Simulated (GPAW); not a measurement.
Records of electronic-structure calculations. Some values are withheld and marked by numbers in brackets.

### Screening of a field by 2H-TaSeTe monolayer

The cell holds 3 atoms: 1 Te, 1 Ta and 1 Se. Cell: a = 3.588 Å, b = 3.588 Å, c = 21.495 Å, α = 90.0°, β = 90.0°, γ = 120.0°. Vacuum lies along c.

```yaml
method: GPAW, PAW setups; slab in vacuum (and 2 further levels or steps)
program: GPAW 26.7.0
settings_of_one_run: mode pw, cutoff 400 eV, PBE, k mesh (9, 9), fermi-dirac smearing, smearing width 0.05 eV, nbands 160, dipole on, probe 6.8 Å, vac 9 Å
cost: 10 runs, 22 min in all on 1 thread of Arm Neoverse V1, shared host (the runs of this entry)
notes: The relaxation of atoms and cell ran in a fully periodic cell without the dipole layer, so the atoms of this polar layer felt a small spurious field. The cell holds an odd number of electrons, so without spin polarisation it must come out metallic and without a moment, whatever its true state. The layer’s cell and atoms come from the relaxation; spin-orbit coupling and temperature are left out.
work_function_upper_and_lower_face: 5.160 and 4.921 eV
dipole_along_the_normal: -0.0150 e Å
induced_dipole_per_field: [1]
out_of_plane_polarisability_per_area_alpha_eps_0_a: 5.91 Å
```

**Question.** What are the withheld values?

[1] induced dipole per field (2H-TaSeTe monolayer): 0.364 e Å per V/Å. The field induces 0.364 e Å per V/Å, a polarisable thickness α/(ε0 A) of 5.91 Å beside 3.50 Å between the outermost nuclei. A perfect conductor would give the distance between its two image planes; a dielectric of thickness t gives t(1 - 1/ε).

[Logs are printed without paths, hosts, clocks, repeated set-up lines and the standing remarks that a program may print on its own settings, such as how far it seeks lower states.]

[Hosts, paths, dates, database ids (printed as entryN), source tags and the programs' standing remarks are cut or masked in the printed files.]
